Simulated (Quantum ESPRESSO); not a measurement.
# TiC (Pm-3m): what a setting does to the phonons, part 3 of 4

Aim: how the phonons of TiC (Pm-3m) move with one setting, and at what cost.

Quantum ESPRESSO 7.5; DFT LDA, scalar-relativistic, plane waves, GBRV ultrasoft pseudopotentials.

So far. Step 16 (Zone-centre response, conv_thr 1e-12 Ry): The highest optical mode lies at 286.0 cm⁻¹, +0.0 from the run before; 17 response iterations. Step 17 (The series together: conv_thr): The optical modes lie up to 34.1 cm⁻¹ from the reference run of the series, and 0.01 cm⁻¹ in the run next to it. These are the frequencies of ph.x before the sum rule. The relaxed cell has a = 2.658 Å (conventional setting).

The structure was built from a prototype and need not be the compound's stable phase.

## Step 18: Self-consistent run for the response, degauss 0.003 Ry

Input file scf.in:

```
 &control
    calculation='scf',
    prefix='x',
    outdir='./tmp',
    pseudo_dir='./pseudo',
    tprnfor=.true.,
    tstress=.true.,
 /
 &system
    ibrav=1,
    celldm(1)=5.0234474,
    nat=2,
    ntyp=2,
    ecutwfc=45.0,
    ecutrho=270.0,
    occupations='smearing',
    smearing='mv',
    degauss=0.003,
 /
 &electrons
    conv_thr=1.0d-12,
    mixing_beta=0.7,
    electron_maxstep=100,
 /
ATOMIC_SPECIES
 Ti     47.8670  Ti.upf
 C      12.0110  C.upf
ATOMIC_POSITIONS crystal
 Ti     0.000000000   0.000000000   0.000000000
 C      0.500000000   0.500000000   0.500000000
K_POINTS automatic
 12 12 12 0 0 0
```

Launch:

```
$ OMP_NUM_THREADS=1 mpirun -n 4 pw.x -nk 4 -in scf.in > scf.out
```

The program printed:

```text
[banners, grids, parts of the stress and lines that vanish by symmetry left out]
[banner, memory and clock lines left out]
Program PWSCF v.7.5

[...]
kinetic-energy cutoff     =      45.0000  Ry
     charge density cutoff     =     270.0000  Ry
     scf convergence threshold =      1.0E-12
[...]
Exchange-correlation= SLA  PZ   NOGX NOGC
                           (   1   1   0   0   0   0   0)
[...]
48 Sym. Ops., with inversion, found
[...]
number of k points=    84  Marzari-Vanderbilt smearing, width (Ry)=  0.0030
[...]
End of self-consistent calculation
[...]
the Fermi energy is    16.2251 ev
!    total energy              =    -130.73332159 Ry
[...]
convergence has been achieved in  21 iterations
[...]
atom    1 type  1   force =     0.00000000    0.00000000    0.00000000
     atom    2 type  2   force =     0.00000000    0.00000000    0.00000000
     Total force =     0.000000     Total SCF correction =     0.000000
[...]
total   stress  (Ry/bohr**3)                   (kbar)     P=       -2.13
[...]
XML data file, charge density, pseudopotentials, collected wavefunctions
```

Run time: 4.9 s. Hardware: 4 MPI ranks of Arm Neoverse V2, shared host; 19 s of CPU time.

## Step 19: Zone-centre response, degauss 0.003 Ry

Smearing blurs the Fermi surface: a wide one hides Kohn anomalies, a narrow one needs more k-points.

It starts from a fresh copy of the ground state of step 18.

Input file ph.in:

```
phonons
 &inputph
    prefix='x',
    outdir='./tmp',
    fildyn='s.dyn',
    tr2_ph=1.0d-18,
    alpha_mix(1)=0.4,
    nmix_ph=8,
 /
0.000000000000 0.000000000000 0.000000000000
```

Launch:

```
$ OMP_NUM_THREADS=1 mpirun -n 4 ph.x -nk 4 -in ph.in > ph.out
```

The program printed:

```text
[banners, grids, parts of the stress and lines that vanish by symmetry left out]
[banner, memory and clock lines left out]
Program PHONON v.7.5

[...]
Exchange-correlation= PZ
                           (   1   1   0   0   0   0   0)
[...]
kinetic-energy cut-off    =      45.0000  Ry
     charge density cut-off    =     270.0000  Ry
     convergence threshold     =      1.0E-18
[...]
Exchange-correlation= PZ
                           (   1   1   0   0   0   0   0)
[...]
q = (   0.0000000   0.0000000   0.0000000 )
     49 Sym.Ops. (with q -> -q+G )
     G cutoff =  172.5869  (   9459 G-vectors)     FFT grid: ( 27, 27, 27)
     G cutoff =  115.0579  (   5185 G-vectors)  smooth grid: ( 24, 24, 24)
     number of k points=    84  Marzari-Vanderbilt smearing, width (Ry)=  0.0030
[...]
Mode symmetry, O_h (m-3m)  point group:
[...]
Representation #   1 modes #   1   2   3
[...]
End of self-consistent calculation
     Convergence has been achieved
     Representation #   2 modes #   4   5   6
[...]
End of self-consistent calculation
     Convergence has been achieved
[...]
q = (    0.000000000   0.000000000   0.000000000 )
[...]
freq (    1) =      -0.423187 [THz] =     -14.116007 [cm-1]
     freq (    2) =      -0.423187 [THz] =     -14.116007 [cm-1]
     freq (    3) =      -0.423187 [THz] =     -14.116007 [cm-1]
     freq (    4) =       8.365703 [THz] =     279.049830 [cm-1]
     freq (    5) =       8.365703 [THz] =     279.049830 [cm-1]
     freq (    6) =       8.365703 [THz] =     279.049830 [cm-1]
[...]
Mode symmetry, O_h (m-3m)  point group:
     freq (   1-   3) =        -14.1  [cm-1]   --> T_1u G_15  G_4- I
     freq (   4-   6) =        279.0  [cm-1]   --> T_1u G_15  G_4- I
```

Wall time 28 s (4 MPI ranks); 1.8 min of CPU time.

## Step 20: Self-consistent run for the response, degauss 0.006 Ry

scf.in: that of step 18 with these lines changed.

```diff
@@ -17,3 +17,3 @@
     smearing='mv',
-    degauss=0.003,
+    degauss=0.006,
  /
```

Launch:

```
$ OMP_NUM_THREADS=1 mpirun -n 4 pw.x -nk 4 -in scf.in > scf.out
```

The program printed:

```text
[banners, grids, parts of the stress and lines that vanish by symmetry left out]
[banner, memory and clock lines left out]
Program PWSCF v.7.5

[...]
kinetic-energy cutoff     =      45.0000  Ry
     charge density cutoff     =     270.0000  Ry
     scf convergence threshold =      1.0E-12
[...]
Exchange-correlation= SLA  PZ   NOGX NOGC
                           (   1   1   0   0   0   0   0)
[...]
48 Sym. Ops., with inversion, found
[...]
number of k points=    84  Marzari-Vanderbilt smearing, width (Ry)=  0.0060
[...]
End of self-consistent calculation
[...]
the Fermi energy is    16.2248 ev
!    total energy              =    -130.73334751 Ry
[...]
convergence has been achieved in  24 iterations
[...]
atom    1 type  1   force =     0.00000000    0.00000000    0.00000000
     atom    2 type  2   force =     0.00000000    0.00000000    0.00000000
     Total force =     0.000000     Total SCF correction =     0.000000
[...]
total   stress  (Ry/bohr**3)                   (kbar)     P=       -1.93
[...]
XML data file, charge density, pseudopotentials, collected wavefunctions
```

Wall time 5.7 s (4 MPI ranks); 22 s of CPU time.

## Step 21: Linear response at Γ, degauss 0.006 Ry

It starts from a fresh copy of the ground state of step 20.

ph.in is that of step 19.

Launch:

```
$ OMP_NUM_THREADS=1 mpirun -n 4 ph.x -nk 4 -in ph.in > ph.out
```

The program printed:

```text
[banners, grids, parts of the stress and lines that vanish by symmetry left out]
[banner, memory and clock lines left out]
Program PHONON v.7.5

[...]
Exchange-correlation= PZ
                           (   1   1   0   0   0   0   0)
[...]
kinetic-energy cut-off    =      45.0000  Ry
     charge density cut-off    =     270.0000  Ry
     convergence threshold     =      1.0E-18
[...]
Exchange-correlation= PZ
                           (   1   1   0   0   0   0   0)
[...]
q = (   0.0000000   0.0000000   0.0000000 )
     49 Sym.Ops. (with q -> -q+G )
     G cutoff =  172.5869  (   9459 G-vectors)     FFT grid: ( 27, 27, 27)
     G cutoff =  115.0579  (   5185 G-vectors)  smooth grid: ( 24, 24, 24)
     number of k points=    84  Marzari-Vanderbilt smearing, width (Ry)=  0.0060
[...]
Mode symmetry, O_h (m-3m)  point group:
[...]
Representation #   1 modes #   1   2   3
[...]
End of self-consistent calculation
     Convergence has been achieved
     Representation #   2 modes #   4   5   6
[...]
End of self-consistent calculation
     Convergence has been achieved
[...]
q = (    0.000000000   0.000000000   0.000000000 )
[...]
freq (    1) =      -0.425957 [THz] =     -14.208394 [cm-1]
     freq (    2) =      -0.425957 [THz] =     -14.208394 [cm-1]
     freq (    3) =      -0.425957 [THz] =     -14.208394 [cm-1]
     freq (    4) =       8.158961 [THz] =     272.153631 [cm-1]
     freq (    5) =       8.158961 [THz] =     272.153631 [cm-1]
     freq (    6) =       8.158961 [THz] =     272.153631 [cm-1]
[...]
Mode symmetry, O_h (m-3m)  point group:
     freq (   1-   3) =        -14.2  [cm-1]   --> T_1u G_15  G_4- I
     freq (   4-   6) =        272.2  [cm-1]   --> T_1u G_15  G_4- I
```

Run time: 28 s. Hardware: 4 MPI ranks; 1.8 min of CPU time.

## Step 22: Ground state, degauss 0.01 Ry

scf.in: that of step 20 with these lines changed.

```diff
@@ -17,3 +17,3 @@
     smearing='mv',
-    degauss=0.006,
+    degauss=0.01,
  /
```

Launch:

```
$ OMP_NUM_THREADS=1 mpirun -n 4 pw.x -nk 4 -in scf.in > scf.out
```

The program printed:

```text
[banners, grids, parts of the stress and lines that vanish by symmetry left out]
[banner, memory and clock lines left out]
Program PWSCF v.7.5

[...]
kinetic-energy cutoff     =      45.0000  Ry
     charge density cutoff     =     270.0000  Ry
     scf convergence threshold =      1.0E-12
[...]
Exchange-correlation= SLA  PZ   NOGX NOGC
                           (   1   1   0   0   0   0   0)
[...]
48 Sym. Ops., with inversion, found
[...]
number of k points=    84  Marzari-Vanderbilt smearing, width (Ry)=  0.0100
[...]
End of self-consistent calculation
[...]
the Fermi energy is    16.2271 ev
!    total energy              =    -130.73344471 Ry
[...]
convergence has been achieved in  23 iterations
[...]
atom    1 type  1   force =     0.00000000    0.00000000    0.00000000
     atom    2 type  2   force =     0.00000000    0.00000000    0.00000000
     Total force =     0.000000     Total SCF correction =     0.000000
[...]
total   stress  (Ry/bohr**3)                   (kbar)     P=       -0.86
[...]
XML data file, charge density, pseudopotentials, collected wavefunctions
```

Elapsed: 5.2 s, on 4 MPI ranks.

## Step 23: Zone-centre response, degauss 0.01 Ry

It starts from a fresh copy of the ground state of step 22.

ph.in is that of step 21.

Launch:

```
$ OMP_NUM_THREADS=1 mpirun -n 4 ph.x -nk 4 -in ph.in > ph.out
```

The program printed:

```text
[banners, grids, parts of the stress and lines that vanish by symmetry left out]
[banner, memory and clock lines left out]
Program PHONON v.7.5

[...]
Exchange-correlation= PZ
                           (   1   1   0   0   0   0   0)
[...]
kinetic-energy cut-off    =      45.0000  Ry
     charge density cut-off    =     270.0000  Ry
     convergence threshold     =      1.0E-18
[...]
Exchange-correlation= PZ
                           (   1   1   0   0   0   0   0)
[...]
q = (   0.0000000   0.0000000   0.0000000 )
     49 Sym.Ops. (with q -> -q+G )
     G cutoff =  172.5869  (   9459 G-vectors)     FFT grid: ( 27, 27, 27)
     G cutoff =  115.0579  (   5185 G-vectors)  smooth grid: ( 24, 24, 24)
     number of k points=    84  Marzari-Vanderbilt smearing, width (Ry)=  0.0100
[...]
Mode symmetry, O_h (m-3m)  point group:
[...]
Representation #   1 modes #   1   2   3
[...]
End of self-consistent calculation
     Convergence has been achieved
     Representation #   2 modes #   4   5   6
[...]
End of self-consistent calculation
     Convergence has been achieved
[...]
q = (    0.000000000   0.000000000   0.000000000 )
[...]
freq (    1) =      -0.420794 [THz] =     -14.036160 [cm-1]
     freq (    2) =      -0.420794 [THz] =     -14.036160 [cm-1]
     freq (    3) =      -0.420794 [THz] =     -14.036160 [cm-1]
     freq (    4) =       8.298223 [THz] =     276.798937 [cm-1]
     freq (    5) =       8.298223 [THz] =     276.798937 [cm-1]
     freq (    6) =       8.298223 [THz] =     276.798937 [cm-1]
[...]
Mode symmetry, O_h (m-3m)  point group:
     freq (   1-   3) =        -14.0  [cm-1]   --> T_1u G_15  G_4- I
     freq (   4-   6) =        276.8  [cm-1]   --> T_1u G_15  G_4- I
```

Run time: 28 s. Hardware: 4 MPI ranks.

The highest optical mode lies at 276.8 cm⁻¹, +4.7 from the run before.

## Step 24: Self-consistent run for the response, degauss 0.02 Ry

scf.in: that of step 22 with these lines changed.

```diff
@@ -17,3 +17,3 @@
     smearing='mv',
-    degauss=0.01,
+    degauss=0.02,
  /
```

Launch:

```
$ OMP_NUM_THREADS=1 mpirun -n 4 pw.x -nk 4 -in scf.in > scf.out
```

The program printed:

```text
[banners, grids, parts of the stress and lines that vanish by symmetry left out]
[banner, memory and clock lines left out]
Program PWSCF v.7.5

[...]
kinetic-energy cutoff     =      45.0000  Ry
     charge density cutoff     =     270.0000  Ry
     scf convergence threshold =      1.0E-12
[...]
Exchange-correlation= SLA  PZ   NOGX NOGC
                           (   1   1   0   0   0   0   0)
[...]
48 Sym. Ops., with inversion, found
[...]
number of k points=    84  Marzari-Vanderbilt smearing, width (Ry)=  0.0200
[...]
End of self-consistent calculation
[...]
the Fermi energy is    16.2348 ev
!    total energy              =    -130.73386424 Ry
[...]
convergence has been achieved in  20 iterations
[...]
atom    1 type  1   force =     0.00000000    0.00000000    0.00000000
     atom    2 type  2   force =     0.00000000    0.00000000    0.00000000
     Total force =     0.000000     Total SCF correction =     0.000000
[...]
total   stress  (Ry/bohr**3)                   (kbar)     P=        0.66
[...]
XML data file, charge density, pseudopotentials, collected wavefunctions
```

The job ended after 4.7 s (4 MPI ranks).

## Step 25: Zone-centre response, degauss 0.02 Ry

It starts from a fresh copy of the ground state of step 24.

ph.in is that of step 23.

Launch:

```
$ OMP_NUM_THREADS=1 mpirun -n 4 ph.x -nk 4 -in ph.in > ph.out
```

The program printed:

```text
[banners, grids, parts of the stress and lines that vanish by symmetry left out]
[banner, memory and clock lines left out]
Program PHONON v.7.5

[...]
Exchange-correlation= PZ
                           (   1   1   0   0   0   0   0)
[...]
kinetic-energy cut-off    =      45.0000  Ry
     charge density cut-off    =     270.0000  Ry
     convergence threshold     =      1.0E-18
[...]
Exchange-correlation= PZ
                           (   1   1   0   0   0   0   0)
[...]
q = (   0.0000000   0.0000000   0.0000000 )
     49 Sym.Ops. (with q -> -q+G )
     G cutoff =  172.5869  (   9459 G-vectors)     FFT grid: ( 27, 27, 27)
     G cutoff =  115.0579  (   5185 G-vectors)  smooth grid: ( 24, 24, 24)
     number of k points=    84  Marzari-Vanderbilt smearing, width (Ry)=  0.0200
[...]
Mode symmetry, O_h (m-3m)  point group:
[...]
Representation #   1 modes #   1   2   3
[...]
End of self-consistent calculation
     Convergence has been achieved
     Representation #   2 modes #   4   5   6
[...]
End of self-consistent calculation
     Convergence has been achieved
[...]
q = (    0.000000000   0.000000000   0.000000000 )
[...]
freq (    1) =      -0.422512 [THz] =     -14.093497 [cm-1]
     freq (    2) =      -0.422512 [THz] =     -14.093497 [cm-1]
     freq (    3) =      -0.422512 [THz] =     -14.093497 [cm-1]
     freq (    4) =       8.574790 [THz] =     286.024192 [cm-1]
     freq (    5) =       8.574790 [THz] =     286.024192 [cm-1]
     freq (    6) =       8.574790 [THz] =     286.024192 [cm-1]
[...]
Mode symmetry, O_h (m-3m)  point group:
     freq (   1-   3) =        -14.1  [cm-1]   --> T_1u G_15  G_4- I
     freq (   4-   6) =        286.0  [cm-1]   --> T_1u G_15  G_4- I
```

The job ended after 29 s (4 MPI ranks; 1.9 min of CPU time).

The highest optical mode lies at 286.0 cm⁻¹, +9.2 from the run before.

## Step 26: Ground state, degauss 0.04 Ry

scf.in: that of step 24 with these lines changed.

```diff
@@ -17,3 +17,3 @@
     smearing='mv',
-    degauss=0.02,
+    degauss=0.04,
  /
```

Launch:

```
$ OMP_NUM_THREADS=1 mpirun -n 4 pw.x -nk 4 -in scf.in > scf.out
```

The program printed:

```text
[banners, grids, parts of the stress and lines that vanish by symmetry left out]
[banner, memory and clock lines left out]
Program PWSCF v.7.5

[...]
kinetic-energy cutoff     =      45.0000  Ry
     charge density cutoff     =     270.0000  Ry
     scf convergence threshold =      1.0E-12
[...]
Exchange-correlation= SLA  PZ   NOGX NOGC
                           (   1   1   0   0   0   0   0)
[...]
48 Sym. Ops., with inversion, found
[...]
number of k points=    84  Marzari-Vanderbilt smearing, width (Ry)=  0.0400
[...]
End of self-consistent calculation
[...]
the Fermi energy is    16.2700 ev
!    total energy              =    -130.73549484 Ry
[...]
convergence has been achieved in  21 iterations
[...]
atom    1 type  1   force =     0.00000000    0.00000000    0.00000000
     atom    2 type  2   force =     0.00000000    0.00000000    0.00000000
     Total force =     0.000000     Total SCF correction =     0.000000
[...]
total   stress  (Ry/bohr**3)                   (kbar)     P=        6.18
[...]
XML data file, charge density, pseudopotentials, collected wavefunctions
```

Run time: 4.9 s. Hardware: 4 MPI ranks; 19 s of CPU time.

(Continued in part 4 of 4.)

[Host names and launcher messages were left out of these logs when they were recorded.]

[Logs are printed without paths, hosts, clocks, repeated set-up lines and the standing remarks that a program may print on its own settings, such as how far it seeks lower states.]

[Hosts, paths, dates, database ids (printed as entryN), source tags and the programs' standing remarks are cut or masked in the printed files.]
